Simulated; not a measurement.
# 1T-HfSSe bilayer (AA) in a perpendicular field, part 3 of 3

What dipole does a perpendicular field induce in the 1T-HfSSe bilayer (AA), and does the gap follow? A positive field points along +c.

Plane-wave DFT, PBE-D3(BJ), built-in PAW (the session's first sound run).

So far, gap along the path (eV): step 3 (atoms held, field 0, start network) 0.642; step 5 (field -0.1 V/Å) 0.592; step 6 (field 0.2 V/Å) 0.532; step 7 (field -0.2 V/Å) 0.505; step 8 (field 0.35 V/Å) 0.406.

## 9. Response, atoms held

This step: plane-wave DFT, PBE-D3(BJ), built-in PAW; response to a field along the normal, atoms held.

The dipoles give the slope, and the difference of two potentials shows where the field is screened.

This step gave:

| Item | Value |
| --- | --- |
| equivalent conductor thickness p/(ε₀AE) | 9.993 Å |
| distance between the outer atoms | 9.000 Å |

Dipole of the cell against applied field:

| applied field (V/Å) | dipole of the cell (e·Å) |
| --- | --- |
| -0.200 | -0.129 |
| -0.100 | -0.0649 |
| 0.000 | -5.6e-4 |
| 0.100 | 0.0638 |
| 0.200 | 0.128 |
| 0.350 | 0.225 |

Local field over the applied field, running mean. From the potentials at -0.1 and 0.1 V/Å; running mean over 2.5 Å. Table of local field over applied field by z:

z (Å), local field over applied field and a bar:
```
      4.5      0.999 ##############################
      5.0      0.996 ##############################
      5.5      0.989 ##############################
      6.0      0.968 #############################
      6.5      0.916 ###########################
      7.0      0.809 ########################
      7.5      0.649 ###################
      8.0      0.472 #############
      8.5      0.297 ########
      9.0      0.155 ###
      9.5      0.080 #
     10.0      0.055 
     10.5      0.050 
     11.0      0.061 
     11.5      0.091 #
     12.0      0.151 ###
     12.5      0.230 ######
     13.0      0.288 ########
     13.5      0.304 ########
     14.0      0.279 #######
     14.5      0.207 #####
     15.0      0.122 ##
     15.5      0.070 #
     16.0      0.053 
     16.5      0.052 
     17.0      0.068 #
     17.5      0.108 ##
     18.0      0.197 #####
     18.5      0.343 #########
     19.0      0.516 ###############
     19.5      0.692 ####################
     20.0      0.843 #########################
     20.5      0.936 ############################
     21.0      0.977 #############################
     21.5      0.993 ##############################
     22.0      0.998 ##############################
     22.5      0.999 ##############################
```

Electrons, planar mean, per unit field. The induced electron density by z:

| z (Å) | induced electron density (e/Å³ per V/Å) |
| --- | --- |
| 4.5 | 4.5e-6 |
| 5.0 | 1.5e-5 |
| 5.5 | 4.7e-5 |
| 6.0 | 1.4e-4 |
| 6.5 | 4.1e-4 |
| 7.0 | 0.00109 |
| 7.5 | 0.00246 |
| 8.0 | 0.00368 |
| 8.5 | 0.00206 |
| 9.0 | 6.3e-4 |
| 9.5 | 5.1e-4 |
| 10.0 | -7.7e-4 |
| 10.5 | -1.4e-4 |
| 11.0 | 4.1e-4 |
| 11.5 | -8.6e-5 |
| 12.0 | -5.3e-4 |
| 12.5 | -0.00197 |
| 13.0 | -0.00207 |
| 13.5 | 2.9e-4 |
| 14.0 | 0.00230 |
| 14.5 | 0.00161 |
| 15.0 | 5.8e-4 |
| 15.5 | 3.4e-4 |
| 16.0 | -7.6e-4 |
| 16.5 | -1.6e-4 |
| 17.0 | 4.8e-4 |
| 17.5 | -2.5e-4 |
| 18.0 | -6.1e-4 |
| 18.5 | -0.00263 |
| 19.0 | -0.00364 |
| 19.5 | -0.00210 |
| 20.0 | -8.5e-4 |
| 20.5 | -3.0e-4 |
| 21.0 | -9.9e-5 |
| 21.5 | -3.0e-5 |
| 22.0 | -9.1e-6 |
| 22.5 | -2.6e-6 |

The smaller of the gaps on the path and on the k-mesh, counted as 0 under 0.03 eV. Table of gap by applied field:

| applied field (V/Å) | gap (eV) |
| --- | --- |
| -0.200 | 0.505 |
| -0.100 | 0.592 |
| 0.000 | 0.642 |
| 0.100 | 0.607 |
| 0.200 | 0.532 |
| 0.350 | 0.406 |

By hand: between -0.1 and 0.1 V/Å the dipole changes by 0.1287 e·Å, a slope of 0.6434 e·Å²/V. A perfect conductor of thickness t has p = ε₀AEt, so t = 180.95 × 0.6434 / 11.651 = 9.99 Å (e/ε₀ = 180.95 V·Å, A in Å²).

The induced dipole is that of a conductor 9.99 Å thick.

## 10. With spin-orbit coupling, k-mesh 12×12×1

This step: plane-wave DFT, PBE, fully relativistic PAW with spin-orbit coupling.

Heavy atoms split their bands by spin-orbit coupling, so this run uses fully relativistic files and two-component states.

Input file input.yaml:

```yaml
crystal:
  lattice:
    - [3.6679283745, 0.0, 0.0]
    - [-1.8339641873, 3.1765191516, 0.0]
    - [0.0, 0.0, 27.0004737465]
  atoms:
    - { symbol: Se, position: [0.6666666667, 0.3333333333, 0.3333274847] }
    - { symbol: Hf, position: [0.0, 0.0, 0.3939630734] }
    - { symbol: S, position: [0.3333333333, 0.6666666667, 0.4458927361] }
    - { symbol: Se, position: [0.6666666667, 0.3333333333, 0.5541249013] }
    - { symbol: Hf, position: [0.0, 0.0, 0.6146308447] }
    - { symbol: S, position: [0.3333333333, 0.6666666667, 0.6666725153] }
kpoints:
  mp_grid: { grid: [12, 12, 1] }
  band_path: { path: [[0, 0, 0], [0.12, 0, 0]], npoints: 24 }
hamiltonian:
  xc: pbe
  pseudopotentials: { kind: paw_fr }
magnetization:
  noncollinear: true
  spin_orbit: true
scf:
  occupations: { method: fermi_dirac, width: 0.02585 }
  convergence: { dr2_threshold: 1.0e-09 }
efield:
  axis: 3
  dipole_correction: true
  ramp_position: 0.97
  ramp_width: 0.06
  amplitude: 0
output:
  write_potential: true
  write_density: true
  volumetric_format: npy
```

Run with:

```
> dft run input.yaml --threads 4 --pin off --max-ram 6144MiB --backend cpu --events-out ev --progress --plain --runs-dir out
```

Numbers of over 12 decimals in the logs are rounded to 6 here.

The program printed:

```text
[...]
non-collinear run that drives no moment, with spin-orbit: no starting moment large enough to seed its density (crystal.atoms[].spin), no starting occupations that ask for one, no magnetisation constraint and no magnetic field, so the semilocal B_xc is pinned to zero
Crystal: 6 atoms, lattice volume = 314.589 Å³
Basis set: ecut = 420 eV, 6139 PW (Γ)
Bands: 116, of which v1, the nominal top of the filled ones, is band 96 counted from 1 (95 counted from 0)
Symmetry: 6 space group operations + 6 with time reversal
[...]
k-points: 19 of 144 (time reversal used)
Projection manifold: j_resolved (fully-relativistic pseudo-atomic orbitals)
[...]
SCF iter   1: F=—  HF=-44232.652290 eV  |F-HF|=—  |Δ(HF+E_count)|=         —  Δρ=3.18e-2  dr2=4.94e0  dr2_m=0.00e0 (ungated)  ethr=3.10e-3  |M|=0.00e0 ∫|m|=0.00e0 μB  |m|>n=0.0e0 m-floor=0.0e0 τ_xc=0.0e0  β_m=0.30  p=0.000 e·Å  D=3.23e-6 V/Å  ΔV_dip=-0.00 eV  dr2_dipole=1.12e-3  V_vac-E_F(+/−)=6.29/6.29 eV  ⟨swp⟩=7.2  Hψ=10678  notcnv=0  defer=39
[...]
spin=Noncollinear: Resta preconditioning applied to the charge; magnetization (m_x, m_y, m_z) channels mix plain (no charge-response kernel on spin).
SCF iter   2: F=—  HF=-44231.627775 eV  |F-HF|=—  |Δ(HF+E_count)|=    1.02e0  Δρ=1.90e-2  dr2=1.49e0  dr2_m=0.00e0 (ungated)  ethr=3.10e-3  |M|=0.00e0 ∫|m|=0.00e0 μB  |m|>n=0.0e0 m-floor=0.0e0 τ_xc=0.0e0  β_m=0.46  p=0.006 e·Å  D=3.62e-3 V/Å  ΔV_dip=-0.10 eV  dr2_dipole=5.40e-4  V_vac-E_F(+/−)=6.08/6.18 eV  ⟨swp⟩=2.3  Hψ=3118  notcnv=0  defer=252
[...]
SCF iter  14: F=-44231.276665 eV  HF=-44231.276665 eV  |F-HF|=4.95e-10  |Δ(HF+E_count)|=   3.64e-9  Δρ=3.70e-7  dr2=9.71e-10  dr2_m=0.00e0 (ungated)  ethr=1.04e-12  |M|=0.00e0 ∫|m|=0.00e0 μB  |m|>n=0.0e0 m-floor=0.0e0 τ_xc=0.0e0  p=-0.002 e·Å  D=-9.27e-4 V/Å  ΔV_dip=0.03 eV  dr2_dipole=1.98e-12  V_vac-E_F(+/−)=5.33/5.30 eV  ⟨swp⟩=12.8  Hψ=9822  notcnv=0
SCF 1 converged in 14 iterations: F = -44231.276665 eV  dr2 = 9.71e-10
[...]
SCF converged after 14 iterations
Magnetization: |M| = 0.0000 μB,  M = (+0.0000, +0.0000, +0.0000) μB
Absolute magnetization: 0.0000 μB (∫|m|)
  site 0: m = (+0.0000, +0.0000, +0.0000) μB, |m| = 0.0000 μB  (R = 1.10 Å)
  site 1: m = (+0.0000, +0.0000, +0.0000) μB, |m| = 0.0000 μB  (R = 1.05 Å)
  site 2: m = (+0.0000, +0.0000, +0.0000) μB, |m| = 0.0000 μB  (R = 1.05 Å)
  site 3: m = (+0.0000, +0.0000, +0.0000) μB, |m| = 0.0000 μB  (R = 1.10 Å)
  site 4: m = (+0.0000, +0.0000, +0.0000) μB, |m| = 0.0000 μB  (R = 1.05 Å)
  site 5: m = (+0.0000, +0.0000, +0.0000) μB, |m| = 0.0000 μB  (R = 1.05 Å)
Free energy (F): -44231.276665 eV
[...]
Internal energy: -44231.276664 eV  (E = F + TS)
E sigma→0 (E₀):  -44231.276665 eV
Entropy (-TS):   -0.000001 eV (-0.000 meV/atom)
Fermi energy:    1.796551 eV
Dipole field:    D = -0.000926 V/Å  (p = -0.001610 e·Å, saw-weighted, corrected)
Work function:   Φ+ = 5.3280 eV   Φ− = 5.3030 eV
[...]
--- Band table (eV; the first three rows and the last of 19) ---
  k-point 0: bands = [... 92 lower, 1.4643, 1.4643, 1.5589, 1.5589, 2.9572, 2.9572, 2.9725, 2.9725, ... 16 higher]
  k-point 1: bands = [... 92 lower, 1.1292, 1.1501, 1.2279, 1.2626, 2.9883, 3.0065, 3.0143, 3.0333, ... 16 higher]
  k-point 2: bands = [... 92 lower, 0.7624, 0.7631, 0.9412, 0.9479, 2.8067, 2.8309, 2.8324, 2.8506, ... 16 higher]
  k-point 18: bands = [... 92 lower, -0.7382, -0.6872, -0.6559, -0.6212, 3.7129, 3.7132, 3.7795, 3.7828, ... 16 higher]
```

It took 97 s on 4 threads of AMD EPYC 9R14 (Zen 4), shared host; peak memory 3.4 GiB; 6.4 min of CPU time.

Numbers from this step:

- dipole along the normal: -0.001610 e·Å
- gap along the path: 1.374 eV
- smallest direct gap along the path: 1.398 eV
- step between the vacuum levels: 0.02501 eV
- gap, the smaller of path and mesh: 0.5121 eV

The electronic bands at the labelled points (eV, zero at the Fermi level of the run, which the smearing sets inside the gap):

```csv
point,band 93,band 94,band 95,band 96,band 97,band 98,band 99,band 100
Γ,-0.33,-0.33,-0.24,-0.24,1.16,1.16,1.18,1.18
halfway,-0.54,-0.53,-0.45,-0.43,1.20,1.22,1.22,1.24
end,-0.85,-0.83,-0.73,-0.69,1.14,1.16,1.16,1.18
```

The gap is 0.51 eV. The band edges sampled here don't span that gap, so no ionisation energy or affinity is read off.

## 11. Spin splitting near the zone centre, field 0

This step: plane-wave DFT, PBE, fully relativistic PAW with spin-orbit coupling; spin splitting near the zone centre.

Levels that meet at the zone centre are followed outwards; a split that grows in proportion to k gives the Rashba parameter as ΔE/2k.

This step gave:

```yaml
largest_split_over_2k_that_stays_linear_in_k: 0.1146 eV Å
```

Groups of levels that meet at the zone centre and whose split, tested at two k, grows in proportion to k or stays under 1 meV; groups that fail this test are left out. Spin splitting, by row:

| level at the first point (eV from the Fermi level) | states | split at k = 0.030 1/A (eV) | split over 2k (eV Å) |
| --- | --- | --- | --- |
| -2.165 | 2 | 0.0038 | 0.06404 |
| -0.5953 | 2 | 0.0067 | 0.1129 |
| 1.161 | 2 | 0.0068 | 0.1146 |
| 1.176 | 2 | 0.0064 | 0.1079 |
| 1.196 | 2 | 2.00e-4 | 0 |
| 1.226 | 2 | 2.00e-4 | 0 |
| 1.784 | 2 | 0.0035 | 0.05898 |
| 1.946 | 2 | 2.00e-4 | 0 |

## 12. With spin-orbit coupling, k-mesh 12×12×1, field 0.1 V/Å

This step: plane-wave DFT, PBE, fully relativistic PAW with spin-orbit coupling.

The same in a field along the normal.

input.yaml: that of step 10 with these lines changed.

```diff
@@ -27,5 +27,5 @@
   dipole_correction: true
-  ramp_position: 0.97
-  ramp_width: 0.06
-  amplitude: 0
+  ramp_position: 0.9537
+  ramp_width: 0.087
+  amplitude: 0.1
 output:
```

The program printed:

```text
[...]
Crystal: 6 atoms, lattice volume = 314.589 Å³
Basis set: ecut = 420 eV, 6139 PW (Γ)
Bands: 116, of which v1, the nominal top of the filled ones, is band 96 counted from 1 (95 counted from 0)
Symmetry: 6 space group operations + 6 with time reversal
[...]
k-points: 19 of 144 (time reversal used)
[...]
k-point 0: bands = [... 92 lower, 1.4450, 1.4450, 1.5745, 1.5745, 2.9117, 2.9117, 2.9515, 2.9515, ... 16 higher]
  k-point 1: bands = [... 92 lower, 1.1064, 1.1379, 1.2450, 1.2724, 2.9444, 2.9669, 3.0593, 3.0762, ... 16 higher]
  k-point 2: bands = [... 92 lower, 0.7625, 0.7628, 0.9479, 0.9530, 2.7605, 2.7896, 2.8791, 2.8975, ... 16 higher]
  k-point 18: bands = [... 92 lower, -0.7315, -0.6859, -0.6460, -0.6154, 3.6812, 3.6824, 3.8154, 3.8186, ... 16 higher]
[key lines of the parts left out:]
SCF converged after 14 iterations
Magnetization: |M| = 0.0000 μB,  M = (+0.0000, +0.0000, +0.0000) μB
Free energy (F): -44231.279722 eV
Fermi energy:    1.792124 eV
Dipole field:    D = 0.036095 V/Å  (p = 0.062752 e·Å, saw-weighted, corrected)
```

Wall time 93 s (4 threads); peak memory 3.4 GiB.

This step gave:

- dipole along the normal: 0.06275 e·Å
- gap along the path: 1.314 eV
- smallest direct gap along the path: 1.337 eV
- gap, the smaller of path and mesh: 0.4715 eV

The dipole is 0.0628 e·Å, and the gap 0.471 eV.

## 13. Spin splitting near the zone centre, field 0.1 V/Å

This step: plane-wave DFT, PBE, fully relativistic PAW with spin-orbit coupling; spin splitting near the zone centre.

Numbers from this step:

* largest split over 2k that stays linear in k: 0.1955 eV Å

## 14. Varying the input

This step: plane-wave DFT, PBE-D3(BJ), built-in PAW.

A run with a changed input: it repeats the earlier run at 0.1 V/Å with scf.lower_state_search to light and accuracy to low.

input.yaml, the sections that differ from step 12:

```yaml
kpoints:
  mp_grid: { grid: [18, 18, 1] }
  band_path:
    path: [[0, 0, 0], [0.5, 0, 0], [0.33333333, 0.33333333, 0], [0, 0, 0]]
    npoints: 16
hamiltonian:
  xc: pbe
  dispersion: d3bj
scf:
  occupations: { method: fermi_dirac, width: 0.02585 }
  convergence: { dr2_threshold: 1.0e-10 }
  lower_state_search: light
accuracy: low
# crystal, efield, output: as in step 12
# magnetization: removed
```

The program printed:

```text
[...]
Crystal: 6 atoms, lattice volume = 314.589 Å³
Basis set: ecut = 420 eV, 6139 PW (Γ)
Bands: 58, of which v1, the nominal top of the filled ones, is band 48 counted from 1 (47 counted from 0)
Symmetry: 6 space group operations
[...]
k-points: 37 of 324 (time reversal used)
[...]
SCF iter   1: F=—  HF=-44196.867473 eV  |F-HF|=—  |Δ(HF+E_count)|=         —  Δρ=3.19e-2  dr2=5.01e0  ethr=3.10e-3  p=0.072 e·Å  D=4.13e-2 V/Å  ΔV_dip=-1.11 eV  dr2_dipole=8.58e-5  V_vac-E_F(+/−)=6.95/5.67 eV  ⟨swp⟩=7.0  Hψ=8270  notcnv=0
[...]
SCF iter  15: F=-44195.465420 eV  HF=-44195.465420 eV  |F-HF|=3.64e-11  |Δ(HF+E_count)|=  2.84e-10  Δρ=1.13e-7  dr2=8.66e-11  ethr=1.00e-12  p=0.064 e·Å  D=3.67e-2 V/Å  ΔV_dip=-0.99 eV  dr2_dipole=7.01e-12  V_vac-E_F(+/−)=6.06/4.65 eV  ⟨swp⟩=12.8  Hψ=8098  notcnv=0
SCF 1 converged in 15 iterations: F = -44195.465420 eV  dr2 = 8.66e-11
[...]
SCF converged after 15 iterations
Free energy (F): -44195.465420 eV
[...]
Internal energy: -44195.465420 eV  (E = F + TS)
E sigma→0 (E₀):  -44195.465420 eV
Entropy (-TS):   -0.000000 eV (-0.000 meV/atom)
Fermi energy:    1.723738 eV
Dipole field:    D = 0.036692 V/Å  (p = 0.063791 e·Å, saw-weighted, corrected)
Work function:   not extracted (applied field tilts the vacuum); planar V_es + V_field profile in the machine report
[...]
--- Band table (eV; the first three rows and the last of 37) ---
  k-point 0: bands = [... 44 lower, 1.3123, 1.3123, 1.4342, 1.4342, 2.9409, 2.9409, 3.0475, 3.0475, ... 6 higher]
  k-point 1: bands = [... 44 lower, 1.0409, 1.1462, 1.1966, 1.3246, 2.9720, 3.0729, 3.0794, 3.1796, ... 6 higher]
  k-point 2: bands = [... 44 lower, 0.5344, 0.8600, 0.9430, 1.0783, 2.9222, 3.0285, 3.3786, 3.4824, ... 6 higher]
  k-point 36: bands = [... 44 lower, -0.8256, -0.7691, -0.6787, -0.6778, 3.6907, 3.8229, 4.1929, 4.3670, ... 6 higher]
```

The job ended after 20 s (4 threads; peak memory 1.2 GiB).

```
                               quantity  this run  earlier run  difference
          dipole along the normal (e·Å)   0.06379      0.06379           0
                gap along the path (eV)    0.6067       0.6067           0
smallest direct gap along the path (eV)     1.507        1.507           0
```

Nothing in the table moves by 0.01 in its unit (for the dipole 0.5 % and 5e-5 e·Å).

The change did no harm here.

## 15. A changed input

Another changed input: it repeats the earlier run at 0.1 V/Å with kpoints.mp_grid.grid from [18, 18, 1] to [22, 22, 1], scf.mixing.preconditioner to local_kerker and scf.lower_state_search to light.

input.yaml: that of step 14 with these lines changed.

```diff
@@ -13,3 +13,3 @@
 kpoints:
-  mp_grid: { grid: [18, 18, 1] }
+  mp_grid: { grid: [22, 22, 1] }
   band_path:
@@ -23,2 +23,3 @@
   convergence: { dr2_threshold: 1.0e-10 }
+  mixing: { preconditioner: local_kerker }
   lower_state_search: light
@@ -34,2 +35 @@
   volumetric_format: npy
-accuracy: low
```

The program printed:

```text
[...]
Crystal: 6 atoms, lattice volume = 314.589 Å³
Basis set: ecut = 420 eV, 6139 PW (Γ)
Bands: 58, of which v1, the nominal top of the filled ones, is band 48 counted from 1 (47 counted from 0)
Symmetry: 6 space group operations
[...]
k-points: 52 of 484 (time reversal used)
[...]
SCF iter   1: F=—  HF=-44196.868532 eV  |F-HF|=—  |Δ(HF+E_count)|=         —  Δρ=3.19e-2  dr2=5.01e0  ethr=3.10e-3  p=0.072 e·Å  D=4.13e-2 V/Å  ΔV_dip=-1.11 eV  dr2_dipole=8.40e-5  V_vac-E_F(+/−)=6.95/5.67 eV  ⟨swp⟩=7.0  Hψ=11613  notcnv=0
[...]
SCF iter  17: F=-44195.465424 eV  HF=-44195.465424 eV  |F-HF|=3.64e-11  |Δ(HF+E_count)|=  3.78e-10  Δρ=1.24e-7  dr2=7.74e-11  ethr=1.00e-12  p=0.064 e·Å  D=3.67e-2 V/Å  ΔV_dip=-0.99 eV  dr2_dipole=2.95e-12  V_vac-E_F(+/−)=6.06/4.65 eV  ⟨swp⟩=12.4  Hψ=11194  notcnv=0
SCF 1 converged in 17 iterations: F = -44195.465424 eV  dr2 = 7.74e-11
[...]
SCF converged after 17 iterations
Stability not checked: this state was not tested for a lower state beside it, because the mixer in use, unlike msr1, does not test its closes by its own steps (another_mixer; see scf.mixing.algorithm and scf.lower_state_search)
Free energy (F): -44195.465424 eV
[...]
Internal energy: -44195.465423 eV  (E = F + TS)
E sigma→0 (E₀):  -44195.465424 eV
Entropy (-TS):   -0.000000 eV (-0.000 meV/atom)
Fermi energy:    1.722208 eV
Dipole field:    D = 0.036692 V/Å  (p = 0.063789 e·Å, saw-weighted, corrected)
Work function:   not extracted (applied field tilts the vacuum); planar V_es + V_field profile in the machine report
[...]
--- Band table (eV; the first three rows and the last of 52) ---
  k-point 0: bands = [... 44 lower, 1.3123, 1.3123, 1.4342, 1.4342, 2.9409, 2.9409, 3.0475, 3.0475, ... 6 higher]
  k-point 1: bands = [... 44 lower, 1.1204, 1.2324, 1.2339, 1.3587, 2.9677, 3.0316, 3.0750, 3.1384, ... 6 higher]
  k-point 2: bands = [... 44 lower, 0.7603, 0.8669, 1.0421, 1.1752, 2.9547, 3.0615, 3.2567, 3.3619, ... 6 higher]
  k-point 51: bands = [... 44 lower, -0.8594, -0.7607, -0.6701, -0.6284, 3.6721, 3.7919, 4.1549, 4.3531, ... 6 higher]
```

Wall time 28 s (4 threads); peak memory 1.4 GiB.

This step gave:

| Item | Value |
| --- | --- |
| dipole along the normal | 0.06379 e·Å |
| gap along the path | 0.6067 eV |
| smallest direct gap along the path | 1.507 eV |
| gap, the smaller of path and mesh | 0.6067 eV |

Electronic bands along the path, in eV, zero at the Fermi level of the run, which the smearing sets inside the gap:

```
  point  band 45  band 46  band 47  band 48  band 49  band 50  band 51  band 52
      Γ    -0.41    -0.41    -0.29    -0.29     1.22     1.22     1.33     1.33
halfway    -1.47    -1.36    -1.22    -1.07     0.76     0.87     2.47     2.58
      M    -2.30    -1.71    -1.56    -1.40     0.32     0.45     3.20     3.31
halfway    -2.63    -2.36    -2.17    -1.92     1.16     1.37     2.91     3.02
      K    -2.55    -2.49    -2.40    -2.40     1.97     2.10     2.47     2.64
halfway    -2.01    -1.95    -1.40    -1.21     1.40     1.53     1.85     2.02
      Γ    -0.41    -0.41    -0.29    -0.29     1.22     1.22     1.33     1.33
```

| quantity | this run | earlier run | difference |
| --- | --- | --- | --- |
| dipole along the normal (e·Å) | 0.06379 | 0.06379 | -1.5e-6 |
| gap along the path (eV) | 0.6067 | 0.6067 | 7.0e-6 |
| smallest direct gap along the path (eV) | 1.507 | 1.507 | 9.0e-6 |

Nothing in the table moves by 0.01 in its unit (for the dipole 0.5 % and 5e-5 e·Å). The run took 17 SCF cycles against 15.

On this path the gap is indirect, 0.61 eV, with the valence top at Γ and the conduction bottom at M. The least direct gap is 1.51 eV.

## 16. What came out

```
gap without field                                       : 0.642 eV
ionisation energy, upper face                           : 5.70 eV
electron affinity, upper face                           : 5.05 eV
equivalent conductor thickness, atoms held              : 9.99 Å
largest split over 2k that stays linear in k at 0 V/Å   : 0.115 eV Å
largest split over 2k that stays linear in k at 0.1 V/Å : 0.195 eV Å
```

The induced dipole equals that of a perfect conductor 9.99 Å thick, while the outer atoms lie 9.00 Å apart; an out-of-plane ε follows only once a thickness t is chosen, by 1 − 1/ε = 9.99 Å / t. The gap goes from 0.64 eV to 0.41 eV at 0.35 V/Å. With the field reversed the gap is 0.50 eV at -0.2 V/Å. Semilocal functionals give gaps that are too small, and excitons are not included. The field series itself is without spin-orbit coupling.

[Logs are printed without paths, hosts, clocks, repeated set-up lines and the standing remarks that a program may print on its own settings, such as how far it seeks lower states.]

[Hosts, paths, dates, database ids (printed as entryN), source tags and the programs' standing remarks are cut or masked in the printed files.]

[Maps of the electrostatic potential energy from the program leave out the sawtooth potential of an applied field or a dipole correction, so their vacuum need not be flat; planar profiles and work functions include it.]
